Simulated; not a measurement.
# Scatterers in a linear Ir chain, part 2 of 6

Which defect blocks the current most, and in which spin?

DFT PBEsol, plane waves, PAW; relaxation of a chain's period (the session's first sound run).

So far, absolute moment (μB): step 2 (relaxation of atoms and period) 0.632.

## Step 3: The perfect wire

This step: DFT PBEsol, plane waves, PAW; channels and complex bands of a perfect chain.

At the relaxed period the Bloch states of the perfect chain are found at each energy: those that move forward count the open channels, and those that decay describe how a disturbance dies away inside the wire itself. An energy step of 0.035 eV is under the 0.039 eV that the program asks for its thermal average at 300 K.

Contents of input.yaml:

```yaml
crystal:
  lattice:
    - [7.5, 0.0, 0.0]
    - [0.0, 7.5, 0.0]
    - [0.0, 0.0, 2.2592078917]
  atoms:
    - { symbol: Ir, position: [0.5, 0.5, 0.0], spin: 0.44 }
magnetization:
  spin_polarized: true
kpoints:
  mp_grid: { grid: [1, 1, 36] }
scf:
  occupations: { method: fermi_dirac, width: 0.05 }
hamiltonian:
  xc: pbesol
output:
  transmission:
    e_range: [-2, 2]
    de: 0.035
    kmesh: [1, 1]
    reduced_basis: true
    leads: [[0, 0]]
```

Run with:

```
$ dft run input.yaml --threads 4 --pin off --max-ram 8192MiB --backend cpu --events-out ev --progress --plain --runs-dir out
```

Numbers of over 12 decimals in the logs are rounded to 6 here.

What it wrote:

```text
[...]
Crystal: 1 atoms, lattice volume = 127.080 Å³
Basis set: ecut = 420 eV, 2479 PW (Γ)
Bands: 13, of which v1, the nominal top of the filled ones, is band 9 counted from 1 (8 counted from 0)
Symmetry: 16 space group operations
[...]
k-points: 19 of 36
[...]
Starting moments: Σ|m| = 0.44 μB on 1 of 1 site
[...]
SCF iter  10: F=-11794.680451 eV  HF=-11794.680451 eV  |F-HF|=7.82e-11  |Δ(HF+E_count)|=  6.53e-10  Δρ=6.12e-7 (↑2.48e-7 ↓6.12e-7)  dr2=2.26e-10  dr2_m=1.48e-10  M=0.649 μB ∫|m|=0.651 μB  ethr=2.56e-11  ⟨swp⟩=1.8  Hψ=1499  notcnv=0
SCF 1 converged in 10 iterations: F = -11794.680451 eV  dr2 = 2.26e-10
[...]
transmission: 6 of 36 steps passed
transmission: 9 of 36 steps passed
[...]
transmission: 36 of 36 steps passed
SCF converged after 10 iterations
Magnetization: 0.6490 μB (8.8245 up, 8.1755 down)
Absolute magnetization: 0.6513 μB (∫|ρ↑−ρ↓|, with the PAW one-centre terms)
[...]
Per-site moments (μB) at R_I (Å): [(0.467012, 0.931923)]
Free energy (F): -11794.680451 eV
[...]
Internal energy: -11794.664761 eV  (E = F + TS)
E sigma→0 (E₀):  -11794.672606 eV
Entropy (-TS):   -0.015690 eV (-15.690 meV/atom)
Fermi energy:    -2.351077 eV
[...]
--- Band table (eV; the first three rows and the last of 38) ---
  k-point 0 ↑: bands = [... 5 lower, -4.7162, -4.2265, -4.2216, -0.2739, -0.2739, 0.6505, 0.6505, 2.9950]
  k-point 1 ↑: bands = [... 5 lower, -4.6983, -4.2160, -4.2111, -0.4848, -0.4848, 0.8245, 0.8245, 3.0170]
  k-point 2 ↑: bands = [... 5 lower, -4.6447, -4.1845, -4.1798, -0.9197, -0.9197, 1.1539, 1.1539, 3.0833]
  k-point 18 ↓: bands = [... 5 lower, -6.8397, -2.0709, -2.0695, -1.1441, 3.2756, 8.3058, 8.3058, 8.6301]
--- Transmission ---
  basis      : 497 plane waves across, 3 finite elements along
  points     : 1, standing for a mesh of 1 x 1
  filling    : by the input's occupations and mesh, since the crystals that have channels conduct as metals do. If one of these is a semiconductor, that mesh has misplaced its level
  energies   : 115 from -2.000000 to 1.990000 eV about the Fermi level, 0.035000 eV apart; the leads are filled to 0.000000 eV, and channels, transmission and decay are at -0.005000 eV
  crystal 0  : Ir1, at the sites [0, 0], period 2.2592 Å: whole cells are its period
    offset         : up to 0.0000 Å between an atom of the period and one for which it stands
    filled         : 4.1 meV over the level at which it is neutral
    channels       : 4.000000e0 up, 6.000000e0 down
    conductance    : 6.8872e14 S/m² at 300 K; may be off by some 0.0 % by where its bands' edges are placed, 0.0 % from the distance to neutral
```

Wall time 15 s (4 threads of Arm Neoverse V1, shared host); peak memory 0.42 GiB.

Numbers from this step:

- energy at zero smearing: -11794.6726 eV
- total moment: 0.6490 μB
- absolute moment: 0.6513 μB
- channels at the energy nearest the Fermi level, spin up: 4
- channels at the energy nearest the Fermi level, spin down: 6
- conductance of the lead as this run defines it: 5.000 G₀
- band gap: 0 eV

Open channels of the lead against energy, zero at the Fermi level:

```
energy (eV)  spin up  spin down
     -2.000        4          4
     -1.895        4          4
     -1.790        6          4
     -1.685        6          4
     -1.615        6          4
     -1.510        6          4
     -1.405        6          4
     -1.300        6          6
     -1.195        6          6
     -1.090        6          6
     -0.985        6          6
     -0.915        6          6
     -0.810        6          6
     -0.705        6          6
     -0.600        6          6
     -0.495        6          6
     -0.390        6          6
     -0.285        6          6
     -0.215        4          6
     -0.110        4          6
     -0.005        4          6
      0.100        4          6
      0.205        4          6
      0.310        4          4
      0.415        4          4
      0.485        4          4
      0.590        4          4
      0.695        4          4
      0.800        3          4
      0.905        3          4
      1.010        3          4
      1.115        3          4
      1.185        3          4
      1.290        3          3
      1.395        3          3
      1.500        3          3
      1.605        3          3
      1.710        3          3
      1.815        3          3
      1.885        3          3
```

Spin up; the slowest values at each energy, most degenerate partners merged, listed up to 1.5 1/Å. The Im kz of the slowest decaying states by energy, zero at the Fermi level:

```
energy (eV)  decay 1 (Å⁻¹)  decay 2 (Å⁻¹)  decay 3 (Å⁻¹)  decay 4 (Å⁻¹)
     -2.000          0.263          0.268           1.36           1.40
     -1.790           1.34           1.38              -              -
     -1.615           1.32           1.37              -              -
     -1.405           1.30           1.35           1.49              -
     -1.195           1.28           1.32           1.48              -
     -0.985           1.25           1.30           1.46              -
     -0.810           1.24           1.28           1.44              -
     -0.600           1.21           1.26           1.42              -
     -0.390           1.19           1.24           1.40              -
     -0.215          0.142          0.142           1.17           1.22
     -0.005          0.316          0.316           1.15           1.20
      0.205          0.414          0.414           1.13           1.18
      0.415          0.486          0.486           1.10           1.15
      0.590          0.535          0.535           1.08           1.13
      0.800         0.0661          0.583          0.584           1.06
      1.010          0.185          0.625          0.625           1.03
      1.185           0.24          0.655          0.655           1.01
      1.395          0.289          0.687          0.687          0.985
      1.605          0.327          0.715          0.715          0.958
      1.815          0.359          0.740          0.740          0.932
```

Spin down; the slowest values at each energy, most degenerate partners merged, listed up to 1.5 1/Å. Table of Im kz of the slowest decaying states by energy, zero at the Fermi level:

```
energy (eV)  decay 1 (Å⁻¹)  decay 2 (Å⁻¹)  decay 3 (Å⁻¹)  decay 4 (Å⁻¹)
     -2.000          0.555          0.560           1.36           1.41
     -1.790          0.454          0.459           1.34           1.39
     -1.615          0.343          0.349           1.33           1.37
     -1.405         0.0789          0.100           1.31           1.35
     -1.195           1.28           1.33           1.48              -
     -0.985           1.26           1.31           1.46              -
     -0.810           1.24           1.29           1.44              -
     -0.600           1.22           1.27           1.42              -
     -0.390           1.20           1.24           1.40              -
     -0.215           1.18           1.23           1.39              -
     -0.005           1.16           1.20           1.37              -
      0.205           1.13           1.18           1.35              -
      0.415          0.226          0.226           1.11           1.15
      0.590          0.335          0.336           1.09           1.13
      0.800          0.424          0.424           1.07           1.11
      1.010          0.490          0.490           1.04           1.08
      1.185          0.536          0.536           1.02           1.06
      1.395          0.161          0.582          0.582          0.993
      1.605          0.230          0.621          0.621          0.967
      1.815          0.279          0.655          0.655          0.940
```

Site moment by atom:

```
atom  site moment (μB)
 Ir1             0.467
```

By hand: the program gives 6.8872 × 10^14 S/m² over the cell's cross-section of 56.25 Å² = 5.625 × 10^-19 m², so one cell conducts 3.874 × 10^-4 S. Divided by G0 = 2e²/h = 7.748 × 10^-5 S this is 5.00 G0, a resistance of 2.58 kΩ.

At the computed energy nearest the Fermi level there are 4 spin-up and 6 spin-down channels, and the thermal average gives 5.00 G₀.

## Step 4: Relaxing the junction, 14 atoms, defect CN placed at the side, top site

This step: DFT PBEsol, plane waves, PAW; relaxation of a junction in a chain, ends held.

System of this step: linear Ir chain, CN placed at the side, top site. The cell holds 14 atoms: 12 Ir, 1 C and 1 N. Its edges and angles: a = 7.500 Å, b = 7.500 Å, c = 27.110 Å, α = 90.0°, β = 90.0°, γ = 90.0°. Regions: held atoms, 7 atoms (7 Ir); free atoms, 7 atoms (5 Ir, 1 C and 1 N). Vacuum lies along a and b. The structure's axis is c.

7 atoms at the defect are free to relax, while 7 stay where the perfect chain has them, so that the ends still repeat as a lead.

Contents of input.yaml:

```yaml
crystal:
  lattice:
    - [7.5, 0.0, 0.0]
    - [0.0, 7.5, 0.0]
    - [0.0, 0.0, 27.1104947003]
  atoms:
    - { symbol: Ir, position: [0.5, 0.5, 0.0], spin: 0.44 }
    - { symbol: Ir, position: [0.5, 0.5, 0.083333333], spin: 0.44 }
    - { symbol: Ir, position: [0.5, 0.5, 0.166666667], spin: 0.44 }
    - { symbol: Ir, position: [0.5, 0.5, 0.25], spin: 0.44 }
    - { symbol: Ir, position: [0.5, 0.5, 0.333333333], spin: 0.44 }
    - { symbol: Ir, position: [0.5, 0.5, 0.416666667], spin: 0.44 }
    - { symbol: Ir, position: [0.5, 0.5, 0.5], spin: 0.44 }
    - { symbol: Ir, position: [0.5, 0.5, 0.583333333], spin: 0.44 }
    - { symbol: Ir, position: [0.5, 0.5, 0.666666667], spin: 0.44 }
    - { symbol: Ir, position: [0.5, 0.5, 0.75], spin: 0.44 }
    - { symbol: Ir, position: [0.5, 0.5, 0.833333333], spin: 0.44 }
    - { symbol: Ir, position: [0.5, 0.5, 0.916666667], spin: 0.44 }
    - { symbol: C, position: [0.5, 0.780653333, 0.5] }
    - { symbol: "N", position: [0.5, 0.936653333, 0.5], spin: 0.3 }
magnetization:
  spin_polarized: true
kpoints:
  mp_grid: { grid: [1, 1, 3] }
scf:
  occupations: { method: fermi_dirac, width: 0.05 }
hamiltonian:
  xc: pbesol
relax:
  constraints: [{ sites: [0, 1, 2, 3, 9, 10, 11] }]
  f_tol: 0.03
  max_steps: 40
```

What it wrote:

```text
[...]
Crystal: 14 atoms, lattice volume = 1524.965 Å³
Basis set: ecut = 420 eV, 29819 PW (Γ), exchange–correlation on 108×108×384 points (8 copies of the dense FFT grid, shifted against one another)
Bands: 132, of which v1, the nominal top of the filled ones, is band 107 counted from 1 (106 counted from 0)
Symmetry: 4 space group operations
[...]
k-points: 2 of 3
[...]
Starting moments: Σ|m| = 5.58 μB on 13 of 14 sites
[...]
SCF iter   1: F=—  HF=-142151.166066 eV  |F-HF|=—  |Δ(HF+E_count)|=         —  Δρ=1.26e-2 (↑1.26e-2 ↓1.12e-2)  dr2=7.28e0  dr2_m=2.98e-1  M=5.224 μB ∫|m|=5.319 μB  β_m=0.30  ethr=3.10e-3  ⟨swp⟩=7.0  Hψ=2003  notcnv=0  defer=3
[...]
SCF iter  11: F=-142160.380676 eV  HF=-142160.380678 eV  |F-HF|=1.37e-6  |Δ(HF+E_count)|=   5.95e-7  Δρ=2.87e-6 (↑2.43e-6 ↓2.87e-6)  dr2=1.46e-6  dr2_m=2.00e-8  M=7.006 μB ∫|m|=7.048 μB  ethr=1.75e-10  ⟨swp⟩=1.0  Hψ=1483  notcnv=0
SCF 1 converged in 11 iterations: F = -142160.380676 eV  dr2 = 1.46e-6
[...]
relax step   1: F+E_penalty+E_count = -142160.38067638 eV  Δ(F+E_penalty+E_count) = +0.000e0 eV  max|allowed force component| = 3.266e0 eV/Å  Δτ_max = 0.0000 Å  (11 SCF iters, dr2 threshold 2.25e-5 eV, accepted)
[...]
Starting moments: Σ|m| = 5.58 μB on 13 of 14 sites; this step starts from the density that it was given
[...]
SCF iter   8: F=-142160.917566 eV  HF=-142160.917569 eV  |F-HF|=2.75e-6  |Δ(HF+E_count)|=   1.61e-7  Δρ=1.29e-5 (↑7.07e-6 ↓1.29e-5)  dr2=4.64e-6  dr2_m=9.52e-7  M=6.989 μB ∫|m|=7.040 μB  ethr=2.00e-8  ⟨swp⟩=1.8  Hψ=1301  notcnv=0
SCF 2 converged in 8 iterations: F = -142160.917566 eV  dr2 = 4.64e-6
[...]
relax step   2: F+E_penalty+E_count = -142160.91756614 eV  Δ(F+E_penalty+E_count) = -5.369e-1 eV  max|allowed force component| = 7.263e-1 eV/Å  Δτ_max = 0.1613 Å  (8 SCF iters, dr2 threshold 1.00e-4 eV, accepted)
SCF iter   1: F=—  HF=-142160.978530 eV  |F-HF|=—  |Δ(HF+E_count)|=         —  Δρ=3.22e-3 (↑3.22e-3 ↓3.09e-3)  dr2=2.20e-1  dr2_m=4.12e-3  M=7.018 μB ∫|m|=7.070 μB  β_m=0.30  ethr=2.08e-3  ⟨swp⟩=3.5  Hψ=1170  notcnv=0  defer=2
[...]
SCF iter   7: F=-142160.937971 eV  HF=-142160.937975 eV  |F-HF|=3.81e-6  |Δ(HF+E_count)|=   4.82e-6  Δρ=6.16e-6 (↑5.25e-6 ↓6.16e-6)  dr2=4.43e-6  dr2_m=1.32e-7  M=7.036 μB ∫|m|=7.086 μB  ethr=2.22e-9  ⟨swp⟩=1.5  Hψ=1413  notcnv=0
SCF 3 converged in 7 iterations: F = -142160.937971 eV  dr2 = 4.43e-6
[...]
relax step   3: F+E_penalty+E_count = -142160.93797127 eV  Δ(F+E_penalty+E_count) = -2.041e-2 eV  max|allowed force component| = 1.271e-1 eV/Å  Δτ_max = 0.1135 Å  (7 SCF iters, dr2 threshold 3.30e-5 eV, accepted)
[... from here on, the SCF cycles and remarks between the steps are left out ...]
relax step   4: F+E_penalty+E_count = -142161.02698471 eV  Δ(F+E_penalty+E_count) = -8.901e-2 eV  max|allowed force component| = 7.900e-1 eV/Å  Δτ_max = 0.1992 Å  (10 SCF iters, dr2 threshold 1.01e-6 eV, accepted)
relax step   5: F+E_penalty+E_count = -142161.46047699 eV  Δ(F+E_penalty+E_count) = -4.335e-1 eV  max|allowed force component| = 9.160e-1 eV/Å  Δτ_max = 0.1969 Å  (10 SCF iters, dr2 threshold 3.90e-5 eV, accepted)
relax step   6: F+E_penalty+E_count = -142161.75479448 eV  Δ(F+E_penalty+E_count) = -2.943e-1 eV  max|allowed force component| = 4.678e-1 eV/Å  Δτ_max = 0.1946 Å  (12 SCF iters, dr2 threshold 1.00e-4 eV, accepted)
relax step   7: F+E_penalty+E_count = -142161.90270931 eV  Δ(F+E_penalty+E_count) = -1.479e-1 eV  max|allowed force component| = 2.522e-1 eV/Å  Δτ_max = 0.1950 Å  (10 SCF iters, dr2 threshold 5.71e-5 eV, accepted)
relax step   8: F+E_penalty+E_count = -142161.92135844 eV  Δ(F+E_penalty+E_count) = -1.865e-2 eV  max|allowed force component| = 5.186e-1 eV/Å  Δτ_max = 0.2000 Å  (40 SCF iters, dr2 threshold 1.66e-5 eV, accepted)
relax step   9: F+E_penalty+E_count = -142161.94006426 eV  Δ(F+E_penalty+E_count) = -1.871e-2 eV  max|allowed force component| = 5.701e-1 eV/Å  Δτ_max = 0.1947 Å  (9 SCF iters, dr2 threshold 7.82e-5 eV, accepted)
relax step  10: F+E_penalty+E_count = -142161.96325651 eV  Δ(F+E_penalty+E_count) = -2.319e-2 eV  max|allowed force component| = 1.575e-1 eV/Å  Δτ_max = 0.0998 Å  (8 SCF iters, dr2 threshold 1.00e-4 eV, accepted)
relax step  11: F+E_penalty+E_count = -142161.96801927 eV  Δ(F+E_penalty+E_count) = -4.763e-3 eV  max|allowed force component| = 7.679e-2 eV/Å  Δτ_max = 0.0380 Å  (9 SCF iters, dr2 threshold 1.89e-6 eV, accepted)
SCF iter   1: F=—  HF=-142161.969500 eV  |F-HF|=—  |Δ(HF+E_count)|=         —  Δρ=3.47e-4 (↑3.47e-4 ↓3.17e-4)  dr2=2.23e-3  dr2_m=1.87e-4  M=2.434 μB ∫|m|=5.605 μB  β_m=0.65  ethr=7.40e-6  ⟨swp⟩=3.0  Hψ=1151  notcnv=0  defer=40
[...]
SCF iter  10: F=-142161.968148 eV  HF=-142161.968148 eV  |F-HF|=5.31e-8  |Δ(HF+E_count)|=   1.34e-9  Δρ=6.11e-7 (↑3.55e-7 ↓6.11e-7)  dr2=5.57e-8  dr2_m=8.45e-10  M=2.440 μB ∫|m|=5.603 μB  ethr=9.06e-12  ⟨swp⟩=1.5  Hψ=1300  notcnv=0
[...]
SCF 12 converged in 10 iterations: F = -142161.968148 eV  dr2 = 5.57e-8
relax step  12: F+E_penalty+E_count = -142161.96814770 eV  Δ(F+E_penalty+E_count) = -1.284e-4 eV  max|allowed force component| = 2.977e-3 eV/Å  Δτ_max = 0.0112 Å  (10 SCF iters, accepted)
an SCF from ferrimagnetic starting moments (0.63, 0.57, 0.49, 0.44, 0.44, -0.44, 0.44, 0.44, 0.44, 0.44, 0.49, 0.57, 0.00, 0.30 Bohr magnetons, atom by atom) was not made, so that it is not known whether that order lies lower: the deck asks for what bars it, or types moments that do (magnetization.spin_polarized, in the input reference, names some of the keys), or the run goes by scf.lower_state_search: light, the default, which as a rule tries one only behind a close that has lost an order of both signs, or on which an open d or half-filled 4f shell of a PAW file has lost a moment that was set nearer to Hund's than to what is left; [rest of the remark cut]
SCF converged after 10 iterations
Magnetization: 2.4404 μB (107.7202 up, 105.2798 down)
Absolute magnetization: 5.6042 μB (∫|ρ↑−ρ↓|, with the PAW one-centre terms)
[...]
Per-site moments (μB) at R_I (Å): [(0.507995, 0.931923), (0.452523, 0.931923), (0.392031, 0.931923), (0.284766, 0.931923), (-0.112430, 0.958834), (-0.320865, 0.958834), (-0.105600, 0.775800), (-0.320865, 0.958834), (-0.112430, 0.958834), (0.284766, 0.931923), (0.392031, 0.931923), (0.452523, 0.931923), (0.000521918, 0.486109), (-0.00164264, 0.486109)]
Free energy (F): -142161.968148 eV
[...]
Internal energy: -142161.745033 eV  (E = F + TS)
E sigma→0 (E₀):  -142161.856590 eV
Entropy (-TS):   -0.223115 eV (-15.937 meV/atom)
Fermi energy:    -2.322893 eV
[...]
--- Forces (eV/Å), atoms counted from 1 ---
  atom   1  Ir     0.00000000     0.13067118     0.00000000
  atom   2  Ir     0.00000000    -0.10369165     0.13362001
  atom   3  Ir     0.00000000     0.43853060     0.40924656
  atom   4  Ir     0.00000000    -0.39859489     1.69646671
  atom   5  Ir     0.00000000    -0.00104192    -0.00007543
  atom   6  Ir     0.00000000     0.00075440     0.00246563
  atom   7  Ir     0.00000000     0.00087295     0.00000000
  atom   8  Ir     0.00000000     0.00075440    -0.00246563
  atom   9  Ir     0.00000000    -0.00104192     0.00007543
  atom  10  Ir     0.00000000    -0.39859489    -1.69646671
  atom  11  Ir    -0.00000000     0.43853060    -0.40924656
  atom  12  Ir     0.00000000    -0.10369165    -0.13362001
  atom  13  C      0.00000000    -0.00039696     0.00000000
  atom  14  N      0.00000000    -0.00297651     0.00000000
  max |Σ_I F_I| component: 8.37e-5 eV/Å
--- Relaxed structure (12 steps of the walk, 12 accepted, 0 SCFs on fresh bases) ---
  F+E_penalty+E_count = -142161.96814770 eV   max|allowed force component| = 2.977e-3 eV/Å
  atoms:
    - { symbol: Ir, position: [0.5, 0.5, 0.0] }
    - { symbol: Ir, position: [0.5, 0.5, 0.083333] }
    - { symbol: Ir, position: [0.5, 0.5, 0.166666667] }
    - { symbol: Ir, position: [0.5, 0.5, 0.25] }
    - { symbol: Ir, position: [0.5, 0.598107, 0.333144] }
    - { symbol: Ir, position: [0.5, 0.489161, 0.413412] }
    - { symbol: Ir, position: [0.5, 0.584170, 0.5] }
    - { symbol: Ir, position: [0.5, 0.489161, 0.586588] }
    - { symbol: Ir, position: [0.5, 0.598107, 0.666856] }
    - { symbol: Ir, position: [0.5, 0.5, 0.750000] }
    - { symbol: Ir, position: [0.5, 0.5, 0.833333] }
    - { symbol: Ir, position: [0.5, 0.5, 0.916667] }
    - { symbol: C, position: [0.5, 0.834933, 0.5] }
    - { symbol: N, position: [0.5, 0.992059, 0.5] }
```

The job ended after 9.4 min (4 threads; peak memory 3.2 GiB; 29 min of CPU time).

Relaxation path:

```
step  energy less that of the first step (eV)  largest force component (eV/Å)
   1                                   0.0000                          3.2656
   2                                  -0.5369                          0.7263
   3                                  -0.5573                          0.1271
   4                                  -0.6463                          0.7900
   5                                  -1.0798                          0.9160
   6                                  -1.3741                          0.4678
   7                                  -1.5220                          0.2522
   8                                  -1.5407                          0.5186
   9                                  -1.5594                          0.5701
  10                                  -1.5826                          0.1575
  11                                  -1.5873                          0.0768
  12                                  -1.5875                          0.0030
```

The run keeps the 4 symmetry operations that it works with, so distortions that break them were not tested.

The atoms that moved most (Å):

```
atom     dx      dy      dz  length
 Ir9  0.000   0.736   0.005   0.736
 Ir5  0.000   0.736  -0.005   0.736
 Ir7  0.000   0.631   0.000   0.631
 N14  0.000   0.416   0.000   0.416
 C13  0.000   0.407   0.000   0.407
 Ir8  0.000  -0.081   0.088   0.120
 Ir6  0.000  -0.081  -0.088   0.120
```

This step gave:

* energy at zero smearing: -142161.8566 eV
* total moment: 2.440 μB
* absolute moment: 5.604 μB

Site moment by atom:

```
atom  site moment (μB)
 Ir1             0.508
 Ir2             0.453
 Ir3             0.392
 Ir4             0.285
 Ir5            -0.112
 Ir6            -0.321
 Ir7            -0.106
 Ir8            -0.321
 Ir9            -0.112
Ir10             0.285
Ir11             0.392
Ir12             0.453
 C13             0.001
 N14            -0.002
```

The largest force component on a free atom ends at 0.003 eV/Å, under the limit of 0.03. C ends nearest to N at 1.18 Å and Ir at 1.88 Å. 3 atoms of the wire itself, hydrogen apart, moved by over 0.45 Å, up to 0.74 Å.

(Part 2 of 6 ends here.)

[Logs are printed without paths, hosts, clocks, repeated set-up lines and the standing remarks that a program may print on its own settings, such as how far it seeks lower states.]

[Hosts, paths, dates, database ids (printed as entryN), source tags and the programs' standing remarks are cut or masked in the printed files.]
